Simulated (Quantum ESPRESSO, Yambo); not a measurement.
# AlN (honeycomb monolayer): G0W0 with Yambo, start to end, part 2 of 2

Wanted: ground state, empty states, screening and self-energy for AlN (honeycomb monolayer).

Quantum ESPRESSO 7.5 and Yambo 5.3.0; PBE and many-body steps on it, plane waves. Known limits of the many-body steps: not at the basis limit.

So far. Step 3 (Bands along the symmetry lines): The gap is 2.906 eV, as in the run before at this level. Step 4 (Empty states on the mesh, 6×6×1 mesh, 59 bands): On this mesh the gap is 2.906 eV.

## Step 5: Conversion and set-up

This step: Yambo 5.3.0; conversion and set-up on PBE, plane waves, norm-conserving pseudopotentials.

The states are converted to the many-body program's format and the q mesh is built.

On the command line:

```console
> (cd o/x.save; p2y > p2y.log; mv SAVE ../..); yambo > setup.log
```

The program printed:

```text
 Yambo, version 5.3.0

 [02] CORE Variables Setup
 =========================

  [02.01] Unit cells
  ==================

  Cell kind             :  HCP
  Atoms in the cell     :  Al  N
  number of Al atoms    :  1
  number of N  atoms    :  1

  List of atomic masses
  Mass of Al    :  26.98200
  Mass of N     :  14.00700

  List of atomic coordinates    : [cc]
  Al1       : -0.35848E-09   3.4121       13.228      order 1
  N1       :   2.95493   1.70603  13.22808  order 2

  Alat factors          :   5.90986   5.11809  26.45617 [a.u.]
  Direct lattice volume :  800.2257 [a.u.]
  Direct lattice vectors:  A[ 1 ]  A[ 2 ]  A[ 3 ]
   A[ 1 ]:  1.000000  0.000000  0.000000  [iru]
   5.909864  0.000000  0.000000  [cc]
   A[ 2 ]: -0.500000  1.000000  0.000000  [iru]
  -2.954932  5.118092  0.000000  [cc]
   A[ 3 ]:  0.000000  0.000000  1.000000  [iru]
    0.00000   0.00000  26.45617  [cc]

  Recip. lattice volume :  0.309975 [a.u.]
  Recip. lattice vectors:  B[ 1 ]  B[ 2 ]  B[ 3 ]
   B[ 1 ]:  1.000000  0.500000  0.000000  [iku]
   1.063169  0.613821 -0.000000  [cc]
   B[ 2 ]:  0.000000  1.000000  0.000000  [iku]
   0.000000  1.227642  0.000000  [cc]
   B[ 3 ]:  0.000000  0.000000  1.000000  [iku]
   0.000000 -0.000000  0.237494  [cc]

  [02.02] Symmetries
  ==================

  Inversion symmetry    : yes
  Spatial inversion     : no
  Inversion index       :  13
  K-space Time-reversal : yes
  Magnetic symmetries   : no
  Time-reversal derived K-space symmetries:  13  24
  Group table correct   : yes
  Symmetries units      :  [cc]

   [S  1]:   1.0000       0.0000       0.0000      0.14952E-17   1.0000       0.0000       0.0000       0.0000       1.0000
   [S  2]:  -1.0000       0.0000       0.0000     -0.36923E-10   1.0000       0.0000       0.0000       0.0000      -1.0000
   [S  3]: -0.500000  0.866025  0.000000 -0.866025 -0.500000  0.000000  0.000000  0.000000  1.000000
[...]
[S  9]: -0.500000 -0.866025  0.000000  0.866025 -0.500000  0.000000  0.000000  0.000000 -1.000000
   [S 10]: -0.500000  0.866025  0.000000 -0.866025 -0.500000  0.000000  0.000000  0.000000 -1.000000
     [... 12 further rows ...]
   [S*23]: -0.500000 -0.866025 -0.000000 -0.866025  0.500000 -0.000000 -0.000000 -0.000000 -1.000000
   [S*24]: -0.500000  0.866025 -0.000000  0.866025  0.500000 -0.000000 -0.000000 -0.000000 -1.000000

  [02.03] Reciprocal space
  ========================

  nG shells         :   3204
  nG charge         :   65915
  nG WFs            :  10383
  nC WFs            :   8298
  G-vecs. in first 80 shells:  [ Number ]
     1    3    5    7    9   11   17   29   41
    53   55   67   69   81   93   95  107  113
   115  127  139  151  163  175  177  189  195
[...]
777   789   801   825   837   849   861   873
  ...
  Shell energy in first 80 shells:  [ mHa ]
[...]
IBZ K-points                                      :   7
  BZ  K-points                                      :   36

  K/Q-points units:
  rlu = crystal or reduced units; cc = cartesian coordinates; iku = interal k-units

  K [1]          [rlu]:  0.000000  0.000000  0.000000
         WF components:   8153
  K [2]          [rlu]:  0.000000  0.166667  0.000000
         WF components:   8202
  K [3]          [rlu]:  0.000000  0.333333  0.000000
         WF components:   8248
  K [4]          [rlu]:  0.000000 -0.500000  0.000000
         WF components:   8278
  K [5]          [rlu]:  0.166667  0.166667  0.000000
         WF components:   8260
  K [6]          [rlu]:  0.166667  0.333333  0.000000
         WF components:   8267
  K [7]          [rlu]:  0.333333  0.333333  0.000000
         WF components:   8298

  [02.05] Energies & Occupations
  ==============================

  [X] === General ===
  [X] Electronic Temperature                        :  0.000000  0.000000 [eV K]
  [X] Bosonic    Temperature                        :  0.000000  0.000000 [eV K]
  [X] Finite Temperature mode                       : no
  [X] El. density                                   :  0.67464E+23 [cm-3]
  [X] Fermi Level                                   : -3.132366 [eV]

  [X] === Gaps and Widths ===
  [X] Conduction Band Min                           :  2.906088 [eV]
  [X] Valence Band Max                              :  0.000000 [eV]
  [X] Filled Bands                                  :   4
  [X] Empty Bands                                   :    5   59
  [X] Direct Gap                                    :  3.616051 [eV]
  [X] Direct Gap localized at k                     :  1
  [X] Indirect Gap                                  :  2.906088 [eV]
  [X] Indirect Gap between kpts                     :   7   1
  [X] Last valence band width                       :  1.221354 [eV]
  [X] 1st conduction band width                     :  3.103936 [eV]

  E @ K [1]:  [eV]
  -13.66270  -2.25850  -0.70996  -0.70996   2.90609   4.98060   5.37618   7.13026
  occ @ K [1]
[...]
E @ K [2]:  [eV]
[...]
occ @ K [2]
[...]
E @ K [3]:  [eV]
[...]
occ @ K [3]
[...]
E @ K [4]:  [eV]
[...]
occ @ K [4]
[...]
E @ K [5]:  [eV]
[...]
occ @ K [5]
[...]
E @ K [6]:  [eV]
[...]
occ @ K [6]
[...]
E @ K [7]:  [eV]
  -12.09056  -3.83032  -3.60656   0.00000   6.01002   8.07561   8.31339   9.15238
  occ @ K [7]
   2.000000  2.000000  2.000000  2.000000  0.000000  0.000000  0.000000  0.000000

 [03] Transferred momenta grid and indexing
 ==========================================

 IBZ Q-points                                      :   7
 BZ  Q-points                                      :   36

 K/Q-points units:
 rlu = crystal or reduced units; cc = cartesian coordinates; iku = interal k-units

 Q [1]          [rlu]:  0.000000  0.000000  0.000000
 Q [2]          [rlu]:  0.28775E-18  0.16667       0.0000
 Q [3]          [rlu]:  0.57549E-18  0.33333       0.0000
 Q [4]          [rlu]: -0.86324E-18 -0.50000       0.0000
 Q [5]          [rlu]:  0.166667  0.166667  0.000000
 Q [6]          [rlu]:  0.166667  0.333333  0.000000
 Q [7]          [rlu]:  0.333333  0.333333  0.000000

  [03.01] X indexes
  =================

   [03.01.01] Sigma indexes
   ========================

 [06] Game Over & Game summary
```

Hardware: 1 MPI rank of Intel Xeon 6975P-C (Granite Rapids), shared host.

## Step 6: Screening and self-energy, 6×6×1 mesh, 59 bands, screening to 108.8 eV

G0W0 replaces the xc potential by the self-energy, built once from these orbitals. Only a window of levels is corrected, while the sums run over the empty bands that the input names.

This step: G0W0 on PBE, plane waves, norm-conserving pseudopotentials.

The input, gw1.in:

```
HF_and_locXC
gw0
dyson
ppa
em1d
rim_cut
rim_w
RandQpts= 3000000
RandGvec= 100 RL
CUTGeo= "slab z"
RandGvecW= 9 RL
EXXRLvcs= 72 Ry
VXCRLvcs= 288 Ry
Chimod= "HARTREE"
% BndsRnXp
 1 | 59 |
%
NGsBlkXp= 8 Ry
% LongDrXp
 1 | 1 | 0 |
%
% GbndRnge
 1 | 59 |
%
DysSolver= "n"
ExtendOut
PPAPntXp= 27.21138 eV
% QPkrange
 7 | 7 | 3 | 6 |
 1 | 1 | 3 | 6 |
%
```

On the command line:

```console
> OMP_NUM_THREADS=2 mpirun -n 4 yambo -F gw1.in -J gw1 -C gw1 > gw1.log
```

The program printed:

```text
 Yambo, version 5.3.0

 [02] CORE Variables Setup
 =========================

  [... cell, symmetries and grids as in the set-up ...]

  [02.05] Energies & Occupations
  ==============================

  [X] === General ===
  [X] Electronic Temperature                        :  0.000000  0.000000 [eV K]
  [X] Bosonic    Temperature                        :  0.000000  0.000000 [eV K]
  [X] Finite Temperature mode                       : no
  [X] El. density                                   :  0.67464E+23 [cm-3]
  [X] Fermi Level                                   : -3.132366 [eV]

  [X] === Gaps and Widths ===
  [X] Conduction Band Min                           :  2.906088 [eV]
  [X] Valence Band Max                              :  0.000000 [eV]
  [X] Filled Bands                                  :   4
  [X] Empty Bands                                   :    5   59
  [X] Direct Gap                                    :  3.616051 [eV]
  [X] Direct Gap localized at k                     :  1
  [X] Indirect Gap                                  :  2.906088 [eV]
  [X] Indirect Gap between kpts                     :   7   1
  [X] Last valence band width                       :  1.221354 [eV]
  [X] 1st conduction band width                     :  3.103936 [eV]

 [03] Transferred momenta grid and indexing
 ==========================================

 IBZ Q-points                                      :   7
 BZ  Q-points                                      :   36

 K/Q-points units:
 rlu = crystal or reduced units; cc = cartesian coordinates; iku = interal k-units

 Q [1]          [rlu]:  0.000000  0.000000  0.000000
 Q [2]          [rlu]:  0.28775E-18  0.16667       0.0000
 Q [3]          [rlu]:  0.57549E-18  0.33333       0.0000
 Q [4]          [rlu]: -0.86324E-18 -0.50000       0.0000
 Q [5]          [rlu]:  0.166667  0.166667  0.000000
 Q [6]          [rlu]:  0.166667  0.333333  0.000000
 Q [7]          [rlu]:  0.333333  0.333333  0.000000

 [04] Coloumb potential Random Integration (RIM)
 ===============================================

 Performing RIM of v_slab

  [04.01] RIM initialization
  ==========================

  * Diagonal components only detected *

  8 x (sBL volume)        :  0.068883 [a.u.]
  sBZ random points       :  3000000
  Points outside the sBZ  :  24001124
  RL volume               :  0.309975 [a.u.]
  Integrated volume       :  0.309961 [a.u.]

  [04.02] RIM integrals
  =====================

  Gamma point sphere radius             :  0.048043 [a.u.]
  Points outside the sphere             :  2398760
  [Int_sBZ(q=0) 1/q^2]*(Vol_sBZ)^(-1/3) =:  7.570269
                                 should be <:  7.795600

  Summary of Coulomb integrals for non-metallic bands |Q|[au] RIM/Bare

  Q [1] 0.100000E-4 0.971095 * Q [2] 0.204607 1.037757
  Q [5] 0.354390 1.034691 * Q [3] 0.409214 1.029461
  Q [6] 0.541339 1.019039 * Q [4] 0.613821 1.015361
  Q [7] 0.708779 1.011436
  Non-periodic chartesian directions : none
  Optical renormalization            :  26.45617 [au]
  Polarizability dimension           : length

 [05] Coloumb potential CutOffslab
 =================================

 Cut directionsZ
 Slab Cutoff:Z
 Symmetry test passed : yes

 [06] Dipoles
 ============

  [06.01] Setup: observables and procedures
  =========================================

 [07] Dynamic Dielectric Matrix (PPA)
 ====================================

 [WR./gw1//ndb.pp]---------------------------------------------------------------
  Brillouin Zone Q/K grids (IBZ/BZ)                :    7   36    7   36
  RL vectors                                       :  10391 [WF]
  Coulomb cutoff potential                         : slab z
  Electronic Temperature                           :  0.000000 [K]
  Bosonic    Temperature                           :  0.000000 [K]
  PPA    diel. fun.  energies                      : Perdew, Burke & Ernzerhof(X)+Perdew, Burke & Ernzerhof(C)
  wavefunctions                                    : Perdew, Burke & Ernzerhof(X)+Perdew, Burke & Ernzerhof(C)
  Global Gauge                                     : length
  X matrix size                                    :   317
  X band range                                     :    1   59
  X e/h energy range                               : -1.000000 -1.000000 [eV]
  X Time ordering                                  : R
  X Hxc Kernel                                     : HARTREE
  X Drude frequency                                :  0.000000  0.000000
  X poles                                          :  100.0000 [o/o]
  RL vectors in the sum                            :  10391
  [r,Vnl] included                                 : yes
  Field direction                                  :  0.707107E-5  0.707107E-5   0.00000
  BZ energy Double Grid                            : no
  BZ energy DbGd points                            : 0
  BZ Q point size factor                           : -1.000000
  X Optical Averaged directions                    : none

 [08] Local Exchange-Correlation + Non-Local Fock
 ================================================

 [VXC] Plane waves :   65915
 [EXS] Plane waves :   8177

 QP @ state[ 1 ] K range:  1  1
 QP @ state[ 1 ] b range:   3   6
 QP @ state[ 2 ] K range:   7   7
 QP @ state[ 2 ] b range:   3   6

 [xc] Functional : Perdew, Burke & Ernzerhof(X)+Perdew, Burke & Ernzerhof(C)
 [xc] LIBXC used to calculate xc functional
  PP Number of Atomic Species                      :  2
  NLCC RL compoments                               :   65915
  PP Number of Atomic Species                      :  2
  NLCC RL compoments                               :   65915

 [xc] E_xc :  -3.385976 [Ha]
      E_xc :  -6.771953 [Ry]

  Local XC kind (lXC) : Perdew, Burke & Ernzerhof(X)+Perdew, Burke & Ernzerhof(C)
  Non-Local XC kind (nlXC) : Hartree-Fock

  Corrections @ K [1] :  [eV]
 <3|nlXC|3> = -21.15069  0.14020E-16 <3|lXC|3> = -16.86484  0.000000
 <4|nlXC|4> = -21.15070  0.17649E-16 <4|lXC|4> = -16.86485  0.000000
 <5|nlXC|5> = -3.598949  0.10334E-17 <5|lXC|5> = -6.791014  0.000000
 <6|nlXC|6> = -2.004458 -0.16918E-19 <6|lXC|6> = -4.025923  0.94408E-16

  Corrections @ K [7] :  [eV]
 <3|nlXC|3> = -19.18785 -0.24014E-18 <3|lXC|3> = -13.87673 -0.47204E-16
 <4|nlXC|4> = -19.00291 -0.54951E-17 <4|lXC|4> = -15.13158  0.000000
 <5|nlXC|5> = -2.619874  0.15992E-18 <5|lXC|5> = -6.807376 -0.47204E-16
 <6|nlXC|6> = -4.397359  0.89261E-18 <6|lXC|6> = -9.320706  0.73757E-17

  [08.01] Hartree-Fock occupations report
  =======================================

  [Hartree-Fock] === General ===
  [Hartree-Fock] Electronic Temperature             :  0.000000  0.000000 [eV K]
  [Hartree-Fock] Bosonic    Temperature             :  0.000000  0.000000 [eV K]
  [Hartree-Fock] Finite Temperature mode            : no
  [Hartree-Fock] El. density                        :  0.67464E+23 [cm-3]
  [Hartree-Fock] Fermi Level                        : -3.132366 [eV]

  [Hartree-Fock] === Gaps and Widths ===
  [Hartree-Fock] Conduction Band Min                :  3.762630 [eV]
  [Hartree-Fock] Valence Band Max                   : -0.292543 [eV]
  [Hartree-Fock] Filled Bands                       :   4
  [Hartree-Fock] Empty Bands                        :    5   59
  [Hartree-Fock] Direct Gap                         :  4.676868 [eV]
  [Hartree-Fock] Direct Gap localized at k          :  2
  [Hartree-Fock] Indirect Gap                       :  4.055173 [eV]
  [Hartree-Fock] Indirect Gap between kpts          :   4   2
  [Hartree-Fock] Last valence band width            :  4.703271 [eV]
  [Hartree-Fock] 1st conduction band width          :  6.434895 [eV]

 [09] Dyson equation: Newton solver
 ==================================

  [09.01] RIM-W interpolation
  ===========================

  [WARNING] RIM-W works only for 2D semiconductors with slab cutoff
  Found compatible q grid: 2D
  q_min[ 1 ]:  0.16667      0.48026E-11   0.0000     [rlu]
   0.166667  0.083333  0.000000 [iku]
  q_min[ 2 ]:  0.28775E-18  0.16667       0.0000     [rlu]
   0.28775E-18  0.16667       0.0000     [iku]
  G-vectors :   9
  G-vectors loaded:   63
  Number of interpolated frequencies:  2

  Evaluating coefficients q = 0
  Evaluating coefficients q = 0

  [09.02] RIM-W integrals
  =======================

  8 x (sBL volume)        :  0.068883 [a.u.]
  sBZ random points       :  3000000
  Points outside the sBZ  :  24001124
  RL volume               :  0.309975 [a.u.]
  Integrated volume       :  0.309961 [a.u.]

  [09.03] RIM integrals
  =====================

  Comparison between head Wc = W - v averages: < Wc > [au] RIM-W/RIM

   < -Wc [Q = 1] > 0.155741E-1 0.781225E-5 * < -Wc [Q = 2] > 0.003131 0.002955
   < -Wc [Q = 3] > 0.541518E-3 0.528950E-3 * < -Wc [Q = 4] > 0.175050E-3 0.172470E-3
   < -Wc [Q = 5] > 0.800126E-3 0.778719E-3 * < -Wc [Q = 6] > 0.254982E-3 0.251539E-3
   < -Wc [Q = 7] > 0.120497E-3 0.119746E-3

  Comparison between head Wc = W - v averages: < Wc > [au] RIM-W/RIM

   < -Wc [G = 1,G`=0] > 0.155741E-1 0.781225E-5 * < -Wc [G = 2,G`=0] >-0.001807 0.000000
   < -Wc [G = 3,G`=0] >-0.001807 0.000000 * < -Wc [G = 4,G`=0] > 0.158158E-3  0.00000
   < -Wc [G = 5,G`=0] > 0.158158E-3  0.00000 * < -Wc [G = 6,G`=0] >-0.685227E-4  0.00000
   < -Wc [G = 7,G`=0] >-0.685227E-4  0.00000 * < -Wc [G = 8,G`=0] > 0.386458E-5  0.00000
   < -Wc [G = 9,G`=0] > 0.386458E-5  0.00000

 [10] G0W0 (W PPA)
 =================

 [  GW  ] Bands range     :    1   59
 [GW/PPA] G damping       :  0.100000 [eV]

 QP @ state[ 1 ] K range:  1  1
 QP @ state[ 1 ] b range:   3   6
 QP @ state[ 2 ] K range:   7   7
 QP @ state[ 2 ] b range:   3   6

  Sc/G bands                                       :    1   59
  Sc/G damping                                     :  0.100000 ev
  Sc bands terminator                              : no
  Sx RL components                                 :   8177

  QP @ state[ 1 ] K range                          :  1  1
  QP @ state[ 1 ] b range                          :   3   6
  QP @ state[ 2 ] K range                          :   7   7
  QP @ state[ 2 ] b range                          :   3   6
  GF energies kind                                 : Perdew, Burke & Ernzerhof(X)+Perdew, Burke & Ernzerhof(C)
  GF WF`s kind                                     : Perdew, Burke & Ernzerhof(X)+Perdew, Burke & Ernzerhof(C)
  Xs energies kind                                 : Perdew, Burke & Ernzerhof(X)+Perdew, Burke & Ernzerhof(C)
  Xs WF`s kind                                     : Perdew, Burke & Ernzerhof(X)+Perdew, Burke & Ernzerhof(C)

 [14] Game Over & Game summary
```

This step gave:

- G0W0 gap on the points computed: 5.054 eV
- starting gap on the mesh: 2.906 eV
- k of the valence top: 0.3333, 0.3333, 0
- k of the conduction bottom: 0, 0, 0
- least direct G0W0 gap on the computed points: 5.661 eV
- Z at the valence top: 0.7914
- Z at the conduction bottom: 0.8666

The gap on the mesh goes from 2.91 eV to 5.05 eV, a correction of +2.15 eV.

Limits: finite bands, cutoff and mesh. v1 is the top filled band, c1 the lowest empty one. The levels before and after the correction (eV, zero at the valence-band top of each column):

```tsv
	conduction bottom	valence top
Kohn-Sham	2.91	0.00
G0W0	5.05	0.00
```

```tsv
	level	energy (eV)
Kohn-Sham	Γ v2-v1	-0.710
Kohn-Sham	Γ c1	2.906
Kohn-Sham	Γ c2	4.981
Kohn-Sham	(0.333 0.333 0) v2	-3.607
Kohn-Sham	(0.333 0.333 0) v1	0.000
Kohn-Sham	(0.333 0.333 0) c1	6.010
Kohn-Sham	(0.333 0.333 0) c2	8.076
G0W0	Γ v2-v1	-0.608
G0W0	Γ c1	5.054
G0W0	Γ c2	6.866
G0W0	(0.333 0.333 0) v2	-4.116
G0W0	(0.333 0.333 0) v1	0.000
G0W0	(0.333 0.333 0) c1	8.249
G0W0	(0.333 0.333 0) c2	10.832
```

## Step 7: Where the time went

Times are wall times on the hardware named with each run, good to a factor of about two.

```tsv
step	time	memory (GiB)
ground state	7.1 s	0.68
bands along the symmetry lines	4.1 s	0.57
empty states on the mesh	3.9 s	0.61
```

## Step 8: What came out

```yaml
pbe_gap: 2.91 eV, indirect
g0w0_gap_on_the_mesh: 5.05 eV
gw_settings: 6×6×1 mesh, 59 bands, screening to 108.8 eV, Godby-Needs plasmon pole
known_limits: not at the basis limit
```

**Reading.** G0W0 moves the gap on the mesh from 2.91 eV to 5.05 eV (+2.15 eV), with Z of 0.79 and 0.87 at the edges. Only 2 of the mesh's irreducible points were corrected, so a valley elsewhere could overtake. The dearest step here is «screening and self-energy». Bands and cutoff are finite, so the gap is not at the basis limit. The miss can reach some tenths of an eV and take either sign; the mesh is an error of its own. In the G0W0 run levels were corrected at 2 k points alone, so a gap called «on the mesh» is the least over those, and an edge elsewhere would be missed.

[Paths, hosts, dates, memory and timing lines, banners, echoed tables and standing remarks are left out of the program output.]

[Logs are printed without paths, hosts, clocks, repeated set-up lines and the standing remarks that a program may print on its own settings, such as how far it seeks lower states.]

[Runs of the session that timed out or met a known fault of the program may be left out.]

[Hosts, paths, dates, database ids (printed as entryN), source tags and the programs' standing remarks are cut or masked in the printed files.]
